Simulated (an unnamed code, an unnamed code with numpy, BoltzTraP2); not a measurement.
# Band extrema and thermoelectric coefficients of SnCl2 (invented, CdI2 type), part 2 of 3

Wanted: the gap, valleys, effective masses and constant-relaxation-time transport of SnCl2 (invented, CdI2 type).

unnamed code; DFT PBEsol, scalar-relativistic, plane waves, PAW.

So far, gap on the ground-state mesh (eV): step 2 (a first look on a coarse mesh) 2.25; step 3 (relaxing the structure, k-mesh 9×9×4) 2.04; step 5 (tighter thresholds) 2.04; step 6 (band mesh and path) 2.04; step 7 (effective masses) 2.04.

**8. Transport from the interpolated bands**

The bands are interpolated by star functions and summed on a fine mesh. With rigid bands and one relaxation time τ, the Seebeck coefficient is free of τ and the conductivities scale with it.

This step: DFT PBEsol, scalar-relativistic, plane waves, PAW (unnamed code with numpy post-processing).

Numbers from this step:

```yaml
hole_density_of_states_mass_at_300_k: 2.23 m_e, all valleys
electron_density_of_states_mass_at_300_k: 0.716 m_e, all valleys; rough where light
gap_used: 2.039 eV
```

Rigid bands, constant relaxation time; rows that the mesh does not resolve are left out; y agrees with x. Transport, by row, the first 40 of 48 rows:

```
T (K)  doping (cm^-3, + holes)  mu - E_VBM (eV)  S x (uV/K)  S z (uV/K)  sigma/tau x (1/(Ω m s))  sigma/tau z (1/(Ω m s))  kappa_e/tau x (W/(m K s))  kappa_e/tau z (W/(m K s))  S² sigma/tau x (W/(m K² s))  S² sigma/tau z (W/(m K² s))  R_H, B along z (cm³/C)  Lorenz number (1e-8 V²/K²)  conductivity mass (m_e)  minority/majority carriers  mean S with tau ~ 1/DOS (uV/K)
  300                 -1.00e21            2.442       -19.6        -7.6                  5.13e19                  1.82e18                    3.64e14                    1.36e13                      1.98e10                       1.05e8                -0.00613                        2.37                     0.81                    7.80e-43                           -11.6
  300                 -3.00e20             2.23       -61.2       -17.5                  1.82e19                  1.53e18                    1.23e14                    9.58e12                      6.82e10                       4.66e8                 -0.0207                        2.25                     0.67                    9.70e-39                           -36.2
  300                 -1.00e20            2.135      -105.5       -75.8                  6.39e18                  8.66e17                    4.31e13                    4.68e12                      7.12e10                       4.97e9                 -0.0624                        2.22                    0.619                    1.10e-36                             -59
  300                 -3.00e19            2.073      -178.4      -157.3                  1.98e18                  3.12e17                    1.24e13                    1.56e12                      6.31e10                       7.73e9                  -0.208                        2.05                    0.593                    4.20e-35                          -126.4
  300                 -1.00e19            2.034      -262.1      -243.3                  6.69e17                  1.10e17                    4.00e12                    5.28e11                      4.60e10                       6.51e9                  -0.624                        1.97                    0.584                    5.70e-34                          -206.8
  300                 -3.00e18            1.999      -361.7      -343.7                  2.02e17                  3.36e16                    1.19e12                    1.59e11                      2.64e10                       3.97e9                   -2.08                        1.93                    0.581                    7.40e-33                          -304.8
  300                 -1.00e18            1.969      -455.2      -437.4                  6.73e16                  1.13e16                    3.94e11                    5.29e10                      1.39e10                       2.15e9                   -6.24                        1.92                     0.58                    7.00e-32                          -397.7
  300                 -1.00e17            1.909      -653.1      -635.4                  6.73e15                  1.13e15                    3.93e10                     5.29e9                       2.87e9                       4.56e8                   -62.4                        1.92                    0.579                    7.10e-30                          -595.3
  300                  1.00e17            0.174       798.1         782                  2.39e15                  1.10e15                    1.39e10                     5.08e9                       1.52e9                       6.70e8                    57.3                        1.87                     1.44                    7.10e-30                           732.7
  300                  1.00e18           0.1144       599.8       583.7                  2.39e16                  1.09e16                    1.39e11                    5.08e10                       8.59e9                       3.73e9                    5.73                        1.87                     1.44                    7.10e-32                           534.4
  300                  3.00e18           0.0858       505.4       489.2                  7.16e16                  3.28e16                    4.18e11                    1.52e11                      1.83e10                       7.85e9                    1.91                        1.87                     1.44                    7.80e-33                             440
  300                  1.00e19           0.0539       402.5       386.2                  2.38e17                  1.09e17                    1.40e12                    5.07e11                      3.86e10                      1.62e10                   0.572                        1.88                     1.44                    6.80e-34                           337.3
  300                  3.00e19           0.0236       310.3       293.6                  7.10e17                  3.22e17                    4.21e12                    1.52e12                      6.84e10                      2.78e10                    0.19                         1.9                     1.46                    7.10e-35                           245.5
  300                  1.00e20           -0.014       214.8       196.4                  2.32e18                  1.03e18                    1.42e13                    4.97e12                      1.07e11                      3.96e10                  0.0559                        1.96                     1.49                    4.90e-36                           150.8
  300                  3.00e20          -0.0587       140.6       117.2                  6.57e18                  2.73e18                    4.30e13                    1.39e13                      1.30e11                      3.75e10                  0.0178                         2.1                      1.6                    2.90e-37                            76.1
  300                  1.00e21          -0.1295        87.5        46.1                  1.87e19                  6.16e18                    1.35e14                    3.37e13                      1.43e11                      1.31e10                 0.00449                        2.31                     1.94                    5.70e-39                              13
  600                 -1.00e21            2.438       -39.7         -20                  5.01e19                  1.86e18                    6.57e14                    2.99e13                      7.91e10                       7.42e8                -0.00613                        2.19                    0.828                    1.00e-21                           -23.6
  600                 -3.00e20            2.217      -106.4       -49.3                  1.77e19                  1.34e18                    2.09e14                    1.35e13                      2.00e11                       3.24e9                 -0.0207                        1.96                    0.691                    2.50e-19                           -72.1
  600                 -1.00e20            2.108      -178.3      -126.3                  6.18e18                  6.73e17                    7.23e13                    5.38e12                      1.96e11                      1.07e10                 -0.0624                        1.92                    0.649                    6.10e-18                          -123.2
  600                 -3.00e19            2.025      -269.6        -223                  1.89e18                  2.36e17                    2.18e13                    1.73e12                      1.38e11                      1.17e10                  -0.208                        1.88                    0.631                    1.00e-16                          -207.9
  600                 -1.00e19            1.961      -360.2      -315.4                  6.35e17                  8.22e16                    7.27e12                    5.87e11                      8.24e10                       8.18e9                  -0.625                        1.86                    0.625                    1.10e-15                          -296.5
  600                 -3.00e18            1.897      -462.4      -418.3                  1.91e17                  2.51e16                    2.18e12                    1.77e11                      4.09e10                       4.38e9                   -2.08                        1.86                    0.623                    1.20e-14                          -398.1
  600                 -1.00e18            1.839      -556.7      -512.7                  6.38e16                  8.39e15                    7.26e11                    5.92e10                      1.98e10                       2.21e9                   -6.25                        1.85                    0.622                    1.10e-13                          -492.1
  600                 -1.00e17             1.72      -754.9        -711                  6.38e15                  8.41e14                    7.26e10                     5.93e9                       3.63e9                       4.25e8                   -62.5                        1.85                    0.622                    1.10e-11                          -690.3
  600                  1.00e17           0.4164       918.4       876.6                  1.89e15                  6.85e14                    2.16e10                     5.72e9                       1.60e9                       5.27e8                    51.3                        1.82                     1.89                    1.10e-11                           827.4
  600                  1.00e18           0.2973         720       678.2                  1.89e16                  6.85e15                    2.16e11                    5.71e10                       9.81e9                       3.15e9                    5.13                        1.82                     1.89                    1.10e-13                             629
  600                  3.00e18           0.2404       625.4       583.6                  5.68e16                  2.05e16                    6.48e11                    1.71e11                      2.22e10                       6.99e9                    1.71                        1.83                     1.89                    1.20e-14                           534.4
  600                  1.00e19           0.1778         522       480.2                  1.89e17                  6.82e16                    2.16e12                    5.71e11                      5.15e10                      1.57e10                   0.512                        1.83                      1.9                    1.10e-15                           430.9
  600                  3.00e19           0.1202       428.3       386.2                  5.64e17                  2.02e17                    6.45e12                    1.71e12                      1.04e11                      3.02e10                    0.17                        1.83                     1.91                    1.20e-16                           337.1
  600                  1.00e20            0.055         328         285                  1.85e18                  6.52e17                    2.12e13                    5.62e12                      1.99e11                      5.30e10                  0.0502                        1.84                     1.94                    1.00e-17                             236
  600                  3.00e20          -0.0095       242.1       197.3                  5.34e18                  1.78e18                    6.14e13                    1.63e13                      3.13e11                      6.93e10                   0.016                        1.86                     2.04                    9.90e-19                           148.5
  600                  1.00e21          -0.0929       161.9       115.4                  1.59e19                  4.46e18                    1.79e14                    4.93e13                      4.16e11                      5.94e10                  0.0041                        1.87                     2.34                    5.90e-20                            65.5
  900                 -1.00e21             2.43       -59.7       -49.8                  4.83e19                  1.92e18                    8.81e14                    5.59e13                      1.72e11                       4.78e9                -0.00612                        2.05                    0.859                    1.90e-14                           -34.2
  900                 -3.00e20            2.196      -139.4       -82.2                  1.70e19                  1.15e18                    2.70e14                    1.72e13                      3.30e11                       7.77e9                 -0.0208                        1.76                    0.723                    1.30e-12                            -102
  900                 -1.00e20            2.067      -222.5        -164                  5.91e18                  5.27e17                    9.17e13                    5.99e12                      2.93e11                      1.42e10                 -0.0625                         1.7                    0.685                    2.00e-11                            -171
  900                 -3.00e19            1.957      -320.6      -263.6                  1.80e18                  1.79e17                    2.78e13                    1.84e12                      1.85e11                      1.24e10                  -0.209                        1.68                     0.67                    2.80e-10                          -263.3
  900                 -1.00e19            1.867      -413.5      -357.1                  6.04e17                  6.18e16                    9.28e12                    6.17e11                      1.03e11                       7.88e9                  -0.626                        1.68                    0.666                     2.70e-9                          -354.5
  900                 -3.00e18            1.772      -516.5      -460.5                  1.82e17                  1.88e16                    2.79e12                    1.86e11                      4.84e10                       3.98e9                   -2.09                        1.67                    0.664                     3.00e-8                            -457
  900                 -1.00e18            1.686        -611        -555                  6.06e16                  6.28e15                    9.29e11                    6.19e10                      2.26e10                       1.93e9                   -6.26                        1.67                    0.664                     2.80e-7                          -551.3
  900                 -1.00e17            1.507      -809.3      -753.3                  6.06e15                  6.29e14                    9.31e10                     6.26e9                       3.97e9                       3.57e8                   -62.6                        1.68                    0.663                     2.80e-5                          -749.6
```

Mean of the diagonal. Table of Seebeck coefficient by p-type doping:

```
p-type doping (cm^-3)  300 K (μV/K)  600 K (μV/K)  900 K (μV/K)
               1.0e17           793           904           971
               1.0e18           594           706           773
               3.0e18           500           612           678
               1.0e19           397           508           574
               3.0e19           305           414           480
               1.0e20           209           314           378
               3.0e20           133           227           287
               1.0e21          73.7           146           194
```

The density of states has structure finer than the step of the table below, so its rows give means over 0.2 eV, whole bins alone (the curve runs from -1.5 to 3.52 eV). Peaks (eV: height): -0.28: 5.61, 3.18: 2.85.

Density of states against energy, zero at the valence-band maximum; means over each step:

```
energy (eV)  density of states (states/eV/cell)
       -1.4                                   0
       -1.2                              0.0210
       -1.0                              0.0899
       -0.8                               0.224
       -0.6                                1.23
       -0.4                                4.97
       -0.2                                3.21
        0.0                               0.247
        0.2                                   0
        0.4                                   0
        0.6                                   0
        0.8                                   0
        1.0                                   0
        1.2                                   0
        1.4                                   0
        1.6                                   0
        1.8                                   0
        2.0                              0.0197
        2.2                               0.221
        2.4                               0.335
        2.6                               0.428
        2.8                               0.765
        3.0                                1.66
        3.2                                2.39
        3.4                                1.48
```

Settings: bands on 18×18×10 points, 1868 star functions (5 a point), sums on 96×96×55; no shift of the gap.

The thermal density-of-states mass of electrons, 0.72 mₑ, agrees with 0.69 mₑ from the curvature and the valley count.

Measured cost of this study's runs, whether or not they are used above (unnamed code, PBEsol, SnCl2, 3 atoms, cutoff 420 eV), all on 2 threads of Intel Xeon Platinum 8488C (Sapphire Rapids), shared host:

| run | k-mesh | dense mesh | runs | wall time |
| --- | --- | --- | --- | --- |
| SCF | 6×6×4 | – | 1 | 0.88 s |
| cell relaxation | 9×9×4 | – | 1 | 18 s |
| cell relaxation | 9×9×6 | – | 2 | 4.4 to 6.1 s each |
| SCF, dense-mesh levels and bands, from a saved state | 9×9×6 | 18×18×10 | 1 | 9.8 s |
| SCF and states at listed k-points, from a saved state | 9×9×6 | – | 1 | 4.2 s |

[end of part 2 of 3]

[Launcher and loader lines and one remark on files are left out of these logs.]

[Logs are printed without paths, hosts, clocks, repeated set-up lines and the standing remarks that a program may print on its own settings, such as how far it seeks lower states.]

[Hosts, paths, dates, database ids (printed as entryN), source tags and the programs' standing remarks are cut or masked in the printed files.]
